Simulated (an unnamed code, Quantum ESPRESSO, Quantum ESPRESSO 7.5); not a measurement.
**Cr(110), 5 layers, one monolayer of Li on top sites: vacuum level and surface dipole**

Wanted: work functions and the surface dipole of Cr(110), 5 layers, one monolayer of Li on top sites at several levels.

Method: plane-wave DFT, PBE, GBRV ultrasoft pseudopotentials (geometry and cross-check by the unnamed code with PAW datasets; geometry under PBE), in Quantum ESPRESSO 7.5.

Report form: the programs' logs are mostly left out.

## Step 1: The starting structure

The cell holds 6 atoms: 5 Cr and 1 Li. Cell: a = 2.494 Å, b = 2.494 Å, c = 27.146 Å, α = 90.0°, β = 90.0°, γ = 70.5°. It derives from Cr. Vacuum lies along c.

This run has no spin polarisation, although Cr can carry a moment. A spin-polarised state was not tried and may lie lower.

## Step 2: Relaxation with the unnamed code

The geometry comes first, from a plane-wave PAW code, so that the later runs on this slab share one structure.

File input.yaml:

```yaml
crystal:
  lattice:
    - [2.0364675298, -1.44, 0.0]
    - [2.0364675298, 1.44, 0.0]
    - [0.0, 0.0, 27.1458701193]
  atoms:
    - { symbol: Cr, position: [0.0, 0.0, 0.3057555335] }
    - { symbol: Cr, position: [0.5, 0.5, 0.3807749571] }
    - { symbol: Cr, position: [0.0, 0.0, 0.4557943807] }
    - { symbol: Cr, position: [0.5, 0.5, 0.5308138043] }
    - { symbol: Cr, position: [0.0, 0.0, 0.6058332279] }
    - { symbol: Li, position: [0.0, 0.0, 0.7041907309] }
kpoints:
  mp_grid: { grid: [12, 12, 1] }
hamiltonian:
  xc: pbe
scf:
  occupations: { method: fermi_dirac, width: 0.1 }
  convergence: { dr2_threshold: 1.0e-08 }
efield:
  axis: 3
  dipole_correction: true
  ramp_position: 0.97
  ramp_width: 0.04
relax:
  f_tol: 0.01
  constraints: [{ sites: [0, 1, 2] }]
output:
  write_potential: true
  write_density: true
  volumetric_format: npy
```

Run with:

```console
dft run input.yaml --threads 4 --pin off --max-ram 8192MiB --backend cpu --events-out ev --progress --plain --runs-dir out
```

Run time: 36 s. Hardware: 4 threads of Arm Neoverse V2, shared host; peak memory 0.62 GiB; 2.3 min of CPU time.

Relaxation path:

```tsv
step	energy less that of the first step (eV)	largest force component (eV/Å)
1	0.0000	0.2954
2	-0.0469	0.3028
3	-0.0619	0.0511
4	-0.0621	0.0027
```

Forces are held to the 4 operations that the run works with; a distortion that breaks them can't arise in this run.

The atoms that moved most (Å):

```tsv
atom	dx	dy	dz	length
Li6	0.000	0.000	-0.312	0.312
Cr5	0.000	0.000	-0.140	0.140
Cr4	0.000	0.000	-0.036	0.036
```

The relaxed structure:

```cif
data_structure
_symmetry_space_group_name_H-M 'P 1'
_symmetry_Int_Tables_number 1
_cell_length_a 2.4942
_cell_length_b 2.4942
_cell_length_c 27.1459
_cell_angle_alpha 90.000
_cell_angle_beta 90.000
_cell_angle_gamma 70.529
_cell_volume 159.21
loop_
_atom_site_label
_atom_site_type_symbol
_atom_site_fract_x
_atom_site_fract_y
_atom_site_fract_z
_atom_site_occupancy
Cr1 Cr 0.00000 0.00000 0.30576 1
Cr2 Cr 0.50000 0.50000 0.38077 1
Cr3 Cr 0.00000 0.00000 0.45579 1
Cr4 Cr 0.50000 0.50000 0.52947 1
Cr5 Cr 0.00000 0.00000 0.60067 1
Li6 Li 0.00000 0.00000 0.69270 1
```

The relaxation lowers the energy by 10 meV an atom. Held were the atoms numbered 1, 2 and 3; the forces quoted are those on the free ones.

Numbers from this step:

```
free energy                     : -17091.0467 eV
energy at zero smearing         : -17090.9555 eV
smearing term TS                : 0.1825 eV
Fermi energy                    : 4.918 eV
symmetry operations             : 4
work function of the upper face : 4.157 eV
work function of the lower face : 4.886 eV
dipole along the normal         : 0.02365 e·Å
```

## Step 3: Ground state

The two faces differ, so the slab has a dipole. tefield with eamp = 0 and dipfield cancel the false field of the periodic images; the ramp (emaxpos, eopreg) must lie in the vacuum. pw.x drops all symmetry for this, which costs k-points.

Level of this step: plane-wave DFT, PBE, GBRV ultrasoft pseudopotentials (Quantum ESPRESSO 7.5).

File scf.in:

```
&control
  prefix = 'scf'
  outdir = './out'
  pseudo_dir = './pseudo'
  calculation = 'scf'
  tprnfor = .true.
  tefield = .true.
  dipfield = .true.
/
&system
  ibrav = 0
  nat = 6
  ntyp = 2
  ecutwfc = 40
  ecutrho = 200
  occupations = 'smearing'
  smearing = 'mv'
  degauss = 0.02
  edir = 3
  emaxpos = 0.97
  eopreg = 0.04
  eamp = 0.0
/
&electrons
  conv_thr = 1e-07
  mixing_beta = 0.4
  electron_maxstep = 120
  mixing_mode = 'local-TF'
/
ATOMIC_SPECIES
  Cr  51.9961  cr_pbe_v1.5.uspp.F.UPF
  Li  6.9400  li_pbe_v1.4.uspp.F.UPF
CELL_PARAMETERS angstrom
  2.03646752980000 -1.44000000000000 0.00000000000000
  2.03646752980000 1.44000000000000 0.00000000000000
  0.00000000000000 0.00000000000000 27.14587011930000
ATOMIC_POSITIONS crystal
  Cr  0.000000000000 0.000000000000 0.305755533500
  Cr  0.500000000000 0.500000000000 0.380774957100
  Cr  0.000000000000 0.000000000000 0.455794380700
  Cr  0.500000000000 0.500000000000 0.529473611491
  Cr  0.000000000000 0.000000000000 0.600665251370
  Li  0.000000000000 0.000000000000 0.692696387038
K_POINTS automatic
  12 12 1 0 0 0
```

Run with:

```console
OMP_NUM_THREADS=1 mpirun -n 4 pw.x -nk 4 -in scf.in > scf.out
```

This step gave:

| Property | Result |
| --- | --- |
| free energy | -12133.0301 eV |
| Fermi energy | 4.914 eV |
| dipole along the normal | 0.02290 e·Å |

Routines nest. By routine:

```tsv
routine	calls
PWSCF	1
electrons	1
c_bands	58
cegterg	1125
h_psi	5427
vloc_psi	5427
fftw	328744
calbec	6605
sum_band	58
h_psi:calbec	5427
add_vuspsi	5427
s_psi	5427
mix_rho	58
cdiaghg	5408
```

The run needed 58 iterations to bring the estimated error under 1e-07 Ry; the largest force on any atom, held or free, is 0.77 eV/Å.

## Step 4: Potential by pp.x

plot_num = 11 writes the bare and Hartree potential. It leaves out exchange and correlation, which fade slowly, so it flattens close to the surface.

File pot.in:

```
&inputpp
  prefix = 'scf'
  outdir = './out'
  filplot = 'pot.dat'
  plot_num = 11
/
```

Run with:

```console
OMP_NUM_THREADS=1 mpirun -n 4 pp.x -in pot.in > pot.out
```

Numbers from this step:

| Quantity | Value |
| --- | --- |
| work function of the upper face | 4.185 eV |
| slope of the potential above | 0.001090 eV/Å |
| upper vacuum line continued to the top atoms, over the Fermi level | 4.179 eV |
| work function of the lower face | 4.893 eV |
| slope of the potential below | -3.33e-4 eV/Å |
| lower vacuum line continued to the bottom atoms, over the Fermi level | 4.891 eV |

The potential energy, planar mean oscillates, so the rows of the table below give means over windows of 2.04 Å about each position, cut where the curve ends. Its maxima inside the range that stand out by 2 % of the span (Å: eV): 9.3: -1.92, 11.3: -1.99, 13.3: -2.30, 15.4: -2.87, 17.6: 1.80. Its minima: 8.3: -26.1, 10.3: -26.4, 12.3: -26.4, 14.4: -26.6, 16.3: -26.3, 18.9: -5.03.

Electrostatic potential energy of an electron, with the sawtooth; zero at the Fermi level. The potential energy, planar mean by z; means over each step:

```tsv
z (Å)	potential energy, planar mean (eV)
1.02	4.88
3.06	4.89
5.10	4.83
7.14	-2.50
9.18	-12.7
11.22	-12.8
13.26	-13.2
15.30	-14.1
17.34	-5.58
19.38	-1.54
21.42	3.90
23.46	4.18
25.50	4.19
```

Electrostatic potential energy in the ca plane at fractional y = 0.000, with atoms of Cr and Li within 0.2 Å of it. With pseudopotentials it is smooth inside the atoms' cores, unlike the true potential.

Ten even steps from '0' (-88 eV) to '9' (4 eV), each cell a mean:
```
99999961027999998500279987789999999999999999
99999985358999999743689998889999999999999999
99999998889999999988899999999999999999999999
99999999999999999999999999999999999999999999
99999998889999999988899999999999999999999999
99999987578999999865789998899999999999999999
99999962027999998610379987789999999999999999
99999950016999998500179987879999999999999999
```
Columns run along c (16.0 Å, from fractional 0.35 to 0.94 of the cell; values clipped at the 3rd and 97th percentile), rows up along a (2.5 Å). Atoms in or near the plane, at fractional coordinates: Cr at (0.46, 0.00), Cr at (0.60, 0.00), Li at (0.69, 0.00).

The vacuum is flat to 1.1 meV/Å, so its level is well defined. Inside the slab the curve depends on the local part of the pseudopotentials; only the vacuum level has a meaning of its own.

## Step 5: Planar and running averages

A running mean over one period damps the atomic wiggles and leaves the mean of this pseudopotential's potential.

File avg.in:

```
1
pot.dat
1.0
533
3
3.8483658930
```

Run with:

```console
OMP_NUM_THREADS=1 average.x < avg.in > avg.out
```

Numbers from this step:

- average.x's running mean inside the slab, on the run's own zero: -7.825 eV
- mean potential by an exact Fourier window inside the slab, on the run's own zero: -7.826 eV

The potential energy (planar mean) oscillates, so the rows of the table below give means over windows of 2.04 Å about each position, cut where the curve ends. Its maxima inside the range that stand out by 2 % of the span (Å: eV): 9.3: -1.87, 11.4: -1.93, 13.4: -2.29, 15.3: -2.83, 17.7: 1.81. Its minima: 8.3: -26.3, 10.3: -26.6, 12.4: -26.5, 14.4: -26.5, 16.3: -26.3, 18.9: -5.03.

Electrostatic potential energy of an electron, with the sawtooth; zero at the Fermi level; window 2.0365 Å. Potential energy against z; means over each step:

```tsv
z (Å)	planar mean (eV)	running mean (eV)
1.02	4.88	4.84
3.06	4.89	4.89
5.10	4.83	4.75
7.14	-2.49	-3.31
9.18	-12.7	-12.6
11.22	-12.8	-12.7
13.26	-13.2	-13.0
15.30	-14.1	-13.4
17.34	-5.57	-6.21
19.38	-1.55	-0.835
21.42	3.90	3.71
23.46	4.18	4.18
25.50	4.19	4.23
```

Where the running mean is not flat inside, average.x's window, rounded to the grid, doesn't match the spacings there.

## Step 6: Valence density

The density shows how far the electrons spill into the vacuum.

File rho.in:

```
&inputpp
  prefix = 'scf'
  outdir = './out'
  filplot = 'rho.dat'
  plot_num = 0
/
```

Run with:

```console
OMP_NUM_THREADS=1 mpirun -n 4 pp.x -in rho.in > rho.out
```

Read from the output:

| Quantity | Value |
| --- | --- |
| electrons by integration | 73.00 e |

The valence density, planar mean oscillates, so the rows of the table below give means over windows of 2.04 Å about each position, cut where the curve ends. Its maxima inside the range that stand out by 2 % of the span (Å: e/Å³): 8.4: 2.40, 10.3: 2.39, 12.3: 2.39, 14.4: 2.39, 16.3: 2.41, 18.8: 0.752. Its minima: 9.3: 0.324, 11.3: 0.323, 13.3: 0.335, 15.4: 0.369, 18.1: 0.0952.

Mean over planes. The valence density, planar mean by z; means over each step:

```tsv
z (Å)	valence density, planar mean (e/Å³)
3.06	1.5e-5
5.10	0.00199
7.14	0.420
9.18	1.17
11.22	1.17
13.26	1.22
15.30	1.30
17.34	0.603
19.38	0.210
21.42	0.00576
23.46	1.1e-4
```

Valence density in the ca plane at fractional y = 0.000, with atoms of Cr and Li within 0.2 Å of it. It is the smooth field of the valence electrons, not physical close to the nuclei.

Values in units of 1e0 e/Å³, 5 rows by 16 columns, each cell a mean:
```
0.3 0.3 4.2 5.7 0.3 0.3 4.8 5.0 0.1 2.2 0.1 0.0 0.0 0.0 0.0 0.0
0.3 0.3 0.6 0.7 0.3 0.3 0.7 0.6 0.1 0.1 0.0 0.0 0.0 0.0 0.0 0.0
0.3 0.3 0.3 0.4 0.3 0.4 0.4 0.3 0.1 0.1 0.0 0.0 0.0 0.0 0.0 0.0
0.3 0.3 1.5 2.1 0.3 0.3 1.8 1.8 0.1 0.3 0.0 0.0 0.0 0.0 0.0 0.0
0.3 0.3 5.4 6.8 0.3 0.3 6.0 6.2 0.2 5.6 0.1 0.0 0.0 0.0 0.0 0.0
```
Columns run along c (16.0 Å, from fractional 0.35 to 0.94 of the cell), rows up along a (2.5 Å). Atoms in or near the plane, at fractional coordinates: Cr at (0.46, 0.00), Cr at (0.60, 0.00), Li at (0.69, 0.00).

The density integrates to 73.000 electrons, as the 73 of the input ask.

## Step 7: Projected density of states

Projections on atomic orbitals tell which layers and orbitals hold the states near the zero of energy.

File pdos.in:

```
&projwfc
  prefix = 'scf'
  outdir = './out'
  filpdos = 'pdos'
  Emin = -3.086
  Emax = 8.914
  DeltaE = 0.1
  ngauss = 0
  degauss = 0.01
/
```

Run with:

```console
OMP_NUM_THREADS=1 mpirun -n 4 projwfc.x -in pdos.in > pdos.out
```

Numbers from this step:

* spilling of the projection: 0.0187

Projected DOS an atom over height of the atomic layer and energy from the Fermi level. Columns are the atomic layers from the bottom up.

Ten even steps from '_' (0.00 states/eV) to '@' (2.15 states/eV), each cell a mean:
```
%%@@@@%%##..
%%++++==**..
++----::**::
##::--::**::
@@======**..
@@##@@##%%..
##%%##****..
##@@@@%%%%..
--==++****::
==++--==--__
--##++##==__
::++++++::__
..------..__
__......____
____..______
____________
____________
____________
____________
____________
____________
____________
```
Columns: height of the atomic layer (Å) from 8.3 to 18.8 (not evenly spaced); rows upwards: energy from the Fermi level (eV) from -8.00 to 0.900.

The atomic orbitals miss 1.9 % of the occupied states; for empty states the projections can miss much more.

## Step 8: SCF with pw.x: open boundaries by the effective screening medium

The effective screening medium with bc1 puts vacuum on both sides and removes the images along the normal. The slab must sit about z = 0, symmetry is kept, and the .esm1 file holds the planar potential.

File esm.in:

```
&control
  prefix = 'esm'
  outdir = './out'
  pseudo_dir = './pseudo'
  calculation = 'scf'
  tprnfor = .true.
/
&system
  ibrav = 0
  nat = 6
  ntyp = 2
  ecutwfc = 40
  ecutrho = 200
  occupations = 'smearing'
  smearing = 'mv'
  degauss = 0.02
  assume_isolated = 'esm'
  esm_bc = 'bc1'
/
&electrons
  conv_thr = 1e-07
  mixing_beta = 0.4
  electron_maxstep = 120
  mixing_mode = 'local-TF'
/
ATOMIC_SPECIES
  Cr  51.9961  cr_pbe_v1.5.uspp.F.UPF
  Li  6.9400  li_pbe_v1.4.uspp.F.UPF
CELL_PARAMETERS angstrom
  2.03646752980000 -1.44000000000000 0.00000000000000
  2.03646752980000 1.44000000000000 0.00000000000000
  0.00000000000000 0.00000000000000 27.14587011930000
ATOMIC_POSITIONS crystal
  Cr  0.000000000000 0.000000000000 -0.193470426769
  Cr  0.500000000000 0.500000000000 -0.118451003169
  Cr  0.000000000000 0.000000000000 -0.043431579569
  Cr  0.500000000000 0.500000000000 0.030247651222
  Cr  0.000000000000 0.000000000000 0.101439291101
  Li  0.000000000000 0.000000000000 0.193470426769
K_POINTS automatic
  12 12 1 0 0 0
```

Run with:

```console
OMP_NUM_THREADS=1 mpirun -n 4 pw.x -nk 4 -in esm.in > esm.out
```

Residual by cycle:

cycle, log10 residual and a bar from the least value:
```
        1        3.4 
        2        4.3 #######################
        3        4.2 ######################
        4        4.5 ############################
        5        4.5 ############################
        6        4.5 ############################
        7        4.5 ##############################
        8        4.6 ##############################
        9        4.5 ##############################
       10        4.5 #############################
```

The run ended with an error.

After 10 cycles the residual stands at 32972.

The message is a late symptom: the SCF loop had diverged, with an estimated accuracy of 3.3e+04 Ry in its last cycle.

## Step 9: Self-consistent run: LDA, PseudoDojo norm-conserving

Next, another level on the same atoms.

Level of this step: plane-wave DFT, LDA, PseudoDojo norm-conserving pseudopotentials (Quantum ESPRESSO 7.5).

dojo-lda.in, as its differences from the input of step 8:

```diff
@@ -1,3 +1,3 @@
 &control
-  prefix = 'esm'
+  prefix = 'dojo-lda'
   outdir = './out'
@@ -11,4 +11,4 @@
   ntyp = 2
-  ecutwfc = 40
-  ecutrho = 200
+  ecutwfc = 86
+  ecutrho = 344
   occupations = 'smearing'
@@ -26,4 +26,4 @@
 ATOMIC_SPECIES
-  Cr  51.9961  cr_pbe_v1.5.uspp.F.UPF
-  Li  6.9400  li_pbe_v1.4.uspp.F.UPF
+  Cr  51.9961  Cr.dojo-sr-lda-0.4.1-standard.upf
+  Li  6.9400  Li.dojo-sr-lda-0.4.1-standard.upf
 CELL_PARAMETERS angstrom
```

Run with:

```console
OMP_NUM_THREADS=1 mpirun -n 4 pw.x -nk 4 -in dojo-lda.in > dojo-lda.out
```

This step gave:

* free energy: -12291.4040 eV
* Fermi energy: -4.710 eV
* vacuum line at the lower end of the cell, over the Fermi level: 5.171 eV
* vacuum line at the upper end of the cell, over the Fermi level: 4.250 eV

The potential energy, planar mean oscillates, so the rows of the table below give means over windows of 2.04 Å about each position, cut where the curve ends. Its maxima inside the range that stand out by 2 % of the span (Å: eV): -4.2: -1.54, -2.2: -1.61, -0.2: -1.96, 1.8: -2.50, 4.2: 2.04. Its minima: -5.3: -27.9, -3.2: -28.2, -1.2: -28.2, 0.8: -28.2, 2.7: -27.8, 5.3: -6.27.

Electrostatic potential energy of an electron; zero at the Fermi level. The potential energy, planar mean by z; means over each step:

z (Å), potential energy, planar mean (eV) and a bar from the least value:
```
   -12.55        5.2 ##############################
   -10.51        5.2 ##############################
    -8.47        5.1 ##############################
    -6.43       -1.9 ###################
    -4.39      -12.6 ##
    -2.35      -12.8 ##
    -0.31      -13.3 #
     1.73      -14.2 
     3.77       -5.7 #############
     5.81       -1.8 ###################
     7.85        3.9 ############################
     9.89        4.2 #############################
    11.93        4.2 #############################
```

The vacuum levels are read from the outermost 0.7 Å of the cell on either side.

## Step 10: Self-consistent run: PBE, PseudoDojo norm-conserving

Level of this step: plane-wave DFT, PBE, PseudoDojo norm-conserving pseudopotentials (Quantum ESPRESSO 7.5).

dojo-pbe.in, as its differences from the input of step 9:

```diff
@@ -1,3 +1,3 @@
 &control
-  prefix = 'dojo-lda'
+  prefix = 'dojo-pbe'
   outdir = './out'
@@ -26,4 +26,4 @@
 ATOMIC_SPECIES
-  Cr  51.9961  Cr.dojo-sr-lda-0.4.1-standard.upf
-  Li  6.9400  Li.dojo-sr-lda-0.4.1-standard.upf
+  Cr  51.9961  Cr.dojo-sr-pbe-0.4.1-standard.upf
+  Li  6.9400  Li.dojo-sr-pbe-0.4.1-standard.upf
 CELL_PARAMETERS angstrom
```

Run with:

```console
OMP_NUM_THREADS=1 mpirun -n 4 pw.x -nk 4 -in dojo-pbe.in > dojo-pbe.out
```

Numbers from this step:

| Item | Value |
| --- | --- |
| free energy | -12302.8981 eV |
| Fermi energy | -4.540 eV |
| vacuum line at the lower end of the cell, over the Fermi level | 4.899 eV |
| vacuum line at the upper end of the cell, over the Fermi level | 4.182 eV |

(Continued in part 2 of 2.)

[Logs are printed without paths, hosts, clocks, repeated set-up lines and the standing remarks that a program may print on its own settings, such as how far it seeks lower states.]

[Hosts, paths, dates, database ids (printed as entryN), source tags and the programs' standing remarks are cut or masked in the printed files.]

[Maps of the electrostatic potential energy from the unnamed code leave out the sawtooth potential of an applied field or a dipole correction, so their vacuum need not be flat; planar profiles and work functions include it.]
